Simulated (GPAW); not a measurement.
**Co2 Ru7 Co2 0001: which magnetic order is lowest**

Does Co2 Ru7 Co2 0001 prefer parallel or opposed moments, or none?

Method: PBE; plane waves with GPAW's PAW setups, scalar-relativistic, in GPAW 26.7.0.

## Step 1: Set-up

The cell holds 11 atoms: 4 Co and 7 Ru. Cell: a = 2.706 Å, b = 2.706 Å, c = 32.264 Å, α = 90.0°, β = 90.0°, γ = 120.0°. ideal sites on the substrate's mesh, layer spacings from atomic volumes, unrelaxed, 12 A of vacuum. Vacuum lies along c.

## Step 2: Run 1 (ferro ++++)

The parallel start comes first: it fits the smallest cell, keeps the most symmetry and shows whether parallel moments form.

Contents of order1.py:

```python
import json
import numpy as np
from ase import Atoms
from ase.parallel import paropen, parprint
from gpaw import GPAW

atoms = Atoms(['Co', 'Co', 'Ru', 'Ru', 'Ru', 'Ru', 'Ru', 'Ru', 'Ru', 'Co', 'Co'],
    cell=[[2.706, 0.0, 0.0],
         [-1.353, 2.343465, 0.0],
         [0.0, 0.0, 32.2636]],
    scaled_positions=[[0.0, 0.0, 0.185968],
         [0.333333, 0.666667, 0.240221],
         [0.0, 0.0, 0.300584],
         [0.333333, 0.666667, 0.367056],
         [0.0, 0.0, 0.433528],
         [0.333333, 0.666667, 0.5],
         [0.0, 0.0, 0.566472],
         [0.333333, 0.666667, 0.632944],
         [0.0, 0.0, 0.699416],
         [0.333333, 0.666667, 0.759779],
         [0.0, 0.0, 0.814032]],
    pbc=True,
    magmoms=[1.8, 1.8, 0.0, 0.0, 0.0, 0.0, 0.0, 0.0, 0.0, 1.8, 1.8])
atoms.calc = GPAW(mode={'name': 'pw', 'ecut': 450},
    xc='PBE',
    kpts={'size': (20, 20, 1), 'gamma': True},
    occupations={'name': 'fermi-dirac', 'width': 0.05},
    convergence={'density': 1e-05, 'energy': 1e-05},
    maxiter=250,
    mixer={'name': 'pulay', 'beta': 0.03, 'nmaxold': 8, 'weight': 100},
    symmetry={'tolerance': 1e-4},
    txt='order1.txt')
e = atoms.get_potential_energy(force_consistent=True)
res = {'free_energy': e, 'energy_sigma0': atoms.get_potential_energy(), 'fermi_energy': atoms.calc.get_fermi_level()}
res['moments'] = atoms.get_magnetic_moments().tolist()
res['total'] = atoms.get_magnetic_moment()
parprint('site moments (muB):', np.round(res['moments'], 3))
parprint(f"total moment: {res['total']:.3f} muB")
parprint(f'free energy: {e:.6f} eV')
atoms.calc.write('order1.gpw')
with paropen('results.json', 'w') as f:
    json.dump(res, f)
```

Run with:

```sh
$ OMP_NUM_THREADS=1 mpirun -n 4 gpaw python order1.py > order1.log
```

Numbers of over 12 decimals in the logs are rounded to 6 here.

The program printed:

```text
site moments (muB): [ 1.841  1.473 -0.031 -0.053  0.015 -0.007  0.015 -0.053 -0.031  1.473
  1.841]
total moment: 6.330 muB
free energy: -95.859158 eV

--- order1.txt ---
Input parameters:
  mode=PW(ecut=450),
  convergence={'density': 1e-05, 'energy': 1e-05},
  kpts=MonkhorstPack(size=(20, 20, 1), gamma=True),
  maxiter=250,
  mixer=Pulay(name='pulay', nmaxold=8, beta=0.03, weight=100, sigma=0.015, g_ss=None),
  occupations=Occupations(name='fermi-dirac', width=0.05),
  symmetry=Symmetry(tolerance=0.0001),
  xc=XC(name='PBE')

Diagonalizing LCAO Hamiltonian
Converting LCAO to pw mode

       Co

        Co

       Ru

        Ru

       Ru

        Ru

       Ru
        Ru

       Ru
        Co

       Co

Atoms  # Å, Bohr magnetons
|    | symbol |         x |        y |         z |    initial magnetic moments |
|----|--------|-----------|----------|-----------|-----------------------------|
|  0 |     Co |  0.000000 | 0.000000 |  5.999997 | ( 0.0000,  0.0000,  1.8000) |
|  1 |     Co | -0.000001 | 1.562311 |  7.750394 | ( 0.0000,  0.0000,  1.8000) |
|  2 |     Ru |  0.000000 | 0.000000 |  9.697922 | ( 0.0000,  0.0000,  0.0000) |
|  3 |     Ru | -0.000001 | 1.562311 | 11.842548 | ( 0.0000,  0.0000,  0.0000) |
|  4 |     Ru |  0.000000 | 0.000000 | 13.987174 | ( 0.0000,  0.0000,  0.0000) |
|  5 |     Ru | -0.000001 | 1.562311 | 16.131800 | ( 0.0000,  0.0000,  0.0000) |
|  6 |     Ru |  0.000000 | 0.000000 | 18.276426 | ( 0.0000,  0.0000,  0.0000) |
|  7 |     Ru | -0.000001 | 1.562311 | 20.421052 | ( 0.0000,  0.0000,  0.0000) |
|  8 |     Ru |  0.000000 | 0.000000 | 22.565678 | ( 0.0000,  0.0000,  0.0000) |
|  9 |     Co | -0.000001 | 1.562311 | 24.513206 | ( 0.0000,  0.0000,  1.8000) |
| 10 |     Co |  0.000000 | 0.000000 | 26.263603 | ( 0.0000,  0.0000,  1.8000) |

Unit cell  # Å
| periodic |         x |        y |         z |   lengths |     angles |
|----------|-----------|----------|-----------|-----------|------------|
|      yes |  2.706000 | 0.000000 |  0.000000 |  2.706000 |  90.000000 |
|      yes | -1.353000 | 2.343465 |  0.000000 |  2.706000 |  90.000000 |
|      yes |  0.000000 | 0.000000 | 32.263600 | 32.263600 | 119.999997 |

Number of symmetries: 12

BZ-sampling:
  Number of BZ points: 400
  Number of IBZ points: 44

  Monkhorst-Pack size: [20, 20, 1]
  Monkhorst-Pack shift: [0.025, 0.025, 0.0]

K-points  # in reciprocal-cell coordinates
|     |                                coordinates |     weight |
|-----|--------------------------------------------|------------|
|   0 | ( -0.00000000,  -0.00000000,   0.00000000) | 0.00250000 |
|   1 | (  0.05000000,  -0.00000000,   0.00000000) | 0.01500000 |
|   2 | (  0.10000000,  -0.05000000,   0.00000000) | 0.01500000 |
|   3 | (  0.10000000,  -0.00000000,   0.00000000) | 0.01500000 |
|   4 | (  0.15000000,  -0.05000000,   0.00000000) | 0.03000000 |
|   5 | (  0.15000000,  -0.00000000,   0.00000000) | 0.01500000 |
|   6 | (  0.20000000,  -0.10000000,   0.00000000) | 0.01500000 |
|   7 | (  0.20000000,  -0.05000000,   0.00000000) | 0.03000000 |
|   8 | (  0.20000000,  -0.00000000,   0.00000000) | 0.01500000 |
|   9 | (  0.25000000,  -0.10000000,   0.00000000) | 0.03000000 |
| ... |                                            |            |
|  43 | (  0.50000000,   0.50000000,   0.00000000) | 0.00750000 |

Plane wave coefficients: 4491
Cutoff: 450.000000 eV

Spin-components: 2 (collinear spins)
Bands:           98
Projectors:      66
Spin-degeneracy: 1
Datatype:        complex128

Parallelization:
  kpt:    4
  domain: 1
  band:   1

Density:
  Valence electrons: 148.0
  Components: 2
  Grid points: [ 14  14 160]
  Charge: 0.0  # |e|

Potential:
  Grid points: [ 14  14 160]

species:
  Co:
    name:    Cobalt
    Z:       27.0
    valence: 9
    core:    18
    charge:  0.0  # [|e|]
    compensation charges:
      type: gauss
      rc: 0.32  # [Å]
      lmax: 2
    cutoffs:
      filter: 1.87  # [Å]
      core: 2.55  # [Å]
    projectors
    | kind |    occ | energy [eV] | rcut [Å] |
    |------|--------|-------------|----------|
    |   4s |  2.000 |      -5.469 |    1.005 |
    |   4p |  0.000 |      -1.277 |    1.058 |
    |   3d |  7.000 |      -8.205 |    1.005 |
    |    s |        |      21.742 |    1.005 |
    |    p |        |      25.934 |    1.058 |
    |    d |        |      19.007 |    1.005 |

    Using partial waves for Co as LCAO basis

  Ru:
    name:    Ruthenium
    Z:       44.0
    valence: 16
    core:    28
    charge:  0.0  # [|e|]
    compensation charges:
      type: gauss
      rc: 0.39  # [Å]
      lmax: 2
    cutoffs:
      filter: 2.16  # [Å]
      core: 1.30  # [Å]
    projectors
    | kind |    occ | energy [eV] | rcut [Å] |
    |------|--------|-------------|----------|
    |   4s |  2.000 |     -76.316 |    1.281 |
    |   5s |  1.000 |      -4.236 |    1.281 |
    |   4p |  6.000 |     -46.423 |    1.286 |
    |   5p |  0.000 |      -0.913 |    1.286 |
    |   4d |  7.000 |      -5.203 |    1.254 |
    |    d |        |      22.008 |    1.254 |

    Using partial waves for Ru as LCAO basis

Reference energy: -1014326.714503  # eV

eigensolver:
  PPCG
  Converge bands: occupied
  niter=2

density mixing:
  Pulay-Mixer
  Linear mixing parameters: 0.03
  Old densities: 8
  Fourier metric: weight=100, sigma=0.015

occupation numbers:
  Fermi-Dirac:
    width: 0.0500  # eV

poisson solver:
  ecut: 3600.000000  # eV

xc functional:
  name: PBE with 2 nearest neighbor stencil

convergence criteria:
- Maximum integral of absolute [dens]ity change: 1e-05 electrons / valence electron
- Maximum [total energy] change in last 3 cyles: 1e-05 eV / valence electron
- Maximum integral of absolute [eigenst]ate change: 4e-08 eV^2 / valence electron
maximum number of iterations: 250

SCF iterations
|iter     |      energy | eigst |  dens |  magmom |
|---------|-------------|-------|-------|---------|
|iter:   1|       0s | -116.226935 | +0.32 |       |  +7.2106|
|iter:   2|      20s | -297.275707 | +0.11 | -0.72 |  +7.0173|
|iter:   3|      40s | -102.276882 | -0.48 | -0.46 |  +7.0000|
|iter:   4|      59s | -102.016561 | -2.26 | -1.03 |  +6.9944|
|iter:   5|      78s |  -99.818154 | -1.94 | -1.03 |  +6.8963|
|iter:   6|      97s |  -97.850394 | -1.74 | -1.12 |  +6.7563|
|iter:   7|     117s |  -96.047877 | -1.21 | -1.26 |  +6.5109|
|iter:   8|     136s |  -96.039411 | -2.15 | -1.45 |  +6.4704|
|iter:   9|     156s |  -95.974376 | -2.48 | -1.53 |  +6.4817|
|iter:  10|     175s |  -95.918975 | -2.38 | -1.53 |  +6.4257|
[... 30 iterations left out ...]
|iter:  41|     729s |  -95.815535c| -8.06c| -4.35 |  +6.3284|
|iter:  42|     739s |  -95.815535c| -7.93c| -4.39 |  +6.3289|
|iter:  43|     748s |  -95.815536c| -8.03c| -4.50 |  +6.3292|
|iter:  44|     757s |  -95.815535c| -8.27c| -4.60 |  +6.3292|
|iter:  45|     766s |  -95.815536c| -8.46c| -4.73 |  +6.3294|
|iter:  46|     776s |  -95.815535c| -8.44c| -4.76 |  +6.3293|
|iter:  47|     785s |  -95.815535c| -8.92c| -4.85 |  +6.3293|
|iter:  48|     794s |  -95.815536c| -8.94c| -4.89 |  +6.3295|
|iter:  49|     803s |  -95.815535c| -9.17c| -4.99 |  +6.3296|
|iter:  50|     813s |  -95.815535c| -9.14c| -5.06c|  +6.3297|

Converged in 50 steps
Energy contributions relative to reference atoms: (reference = -1014326.714503)

Energy contributions:
  Kinetic:          16.199082
  Coulomb:         -36.257680
  Zero:             -0.324507
  External:          0.000000
  Xc:              -75.388808
  Entropy:          -0.087246
  Spinorbit:         0.000000
  ----------------------------
  Free energy:     -95.859158
  Extrapolated:    -95.815535

dipole moment: (-39.853528, -37.540185, -0.000064)  # |e|*Ang

Total magnetic moment: (0.000000, 0.000000, 6.329711)

Local magnetic moments
|        x |        y |         z |
|----------|----------|-----------|
| 0.000000 | 0.000000 |  1.841244 |  # Co   0
| 0.000000 | 0.000000 |  1.473461 |  # Co   1
| 0.000000 | 0.000000 | -0.030882 |  # Ru   2
| 0.000000 | 0.000000 | -0.052669 |  # Ru   3
| 0.000000 | 0.000000 |  0.015440 |  # Ru   4
| 0.000000 | 0.000000 | -0.007129 |  # Ru   5
| 0.000000 | 0.000000 |  0.015440 |  # Ru   6
| 0.000000 | 0.000000 | -0.052669 |  # Ru   7
| 0.000000 | 0.000000 | -0.030882 |  # Ru   8
| 0.000000 | 0.000000 |  1.473461 |  # Co   9
| 0.000000 | 0.000000 |  1.841244 |  # Co  10

Fermi level: 7.135
Eigenvalues  # (at kpt = [-0.000, -0.000, 0.000])
| band index |      eig [eV] | occ [0-1] |      eig [eV] | occ [0-1] |
|------------|---------------|-----------|---------------|-----------|
|          0 |       -66.001 |     1.000 |       -66.006 |     1.000 |
|        ... |               |           |               |           |
|         71 |         5.397 |     1.000 |         6.744 |     1.000 |
|         72 |         5.552 |     1.000 |         6.843 |     0.997 |
|         73 |         5.978 |     1.000 |         6.843 |     0.997 |
|         74 |         5.978 |     1.000 |         6.871 |     0.995 |
|         75 |         6.193 |     1.000 |         6.877 |     0.994 |
|         76 |         6.193 |     1.000 |         7.143 |     0.465 |
|         77 |         6.326 |     1.000 |         7.143 |     0.465 |
|         78 |         6.326 |     1.000 |         7.464 |     0.001 |
|         79 |         6.455 |     1.000 |         7.464 |     0.001 |
|         80 |         6.687 |     1.000 |         7.567 |     0.000 |
|         81 |         6.687 |     1.000 |         7.790 |     0.000 |
|         82 |         7.206 |     0.197 |         7.790 |     0.000 |
|         83 |         7.206 |     0.197 |         7.950 |     0.000 |
|         84 |         7.472 |     0.001 |         7.950 |     0.000 |
|         85 |         7.679 |     0.000 |         8.030 |     0.000 |
|         86 |         7.679 |     0.000 |         8.030 |     0.000 |
|        ... |               |           |               |           |
|         97 |        13.908 |     0.000 |        14.030 |     0.000 |

No gap
No difference between direct/indirect transitions
```

The job ended after 14 min (4 MPI ranks of Arm Neoverse V1, shared host; peak memory 1.6 GiB; 57 min of CPU time).

Spin moment in the augmentation sphere by atom:

```tsv
atom	spin moment in the augmentation sphere (μB)
Co1	1.84
Co2	1.47
Ru3	-0.03
Ru4	-0.05
Ru5	0.02
Ru6	-0.01
Ru7	0.02
Ru8	-0.05
Ru9	-0.03
Co10	1.47
Co11	1.84
```

Numbers from this step:

| Quantity | Value |
| --- | --- |
| magnetization | 6.330 μB |
| final state | ferromagnetic |

After 50 cycles the largest moment stands at 1.84 μB.

[end of part 1 of 2]

[Logs and program files are shortened in this print: banners, set-up blocks, solver, clock and traceback lines can be left out without a mark of their own.]

[Logs are printed without paths, hosts, clocks, repeated set-up lines and the standing remarks that a program may print on its own settings, such as how far it seeks lower states.]

[Hosts, paths, dates, database ids (printed as entryN), source tags and the programs' standing remarks are cut or masked in the printed files.]

[Where a cell is said to come from a database of computed structures, the database is the Materials Project.]
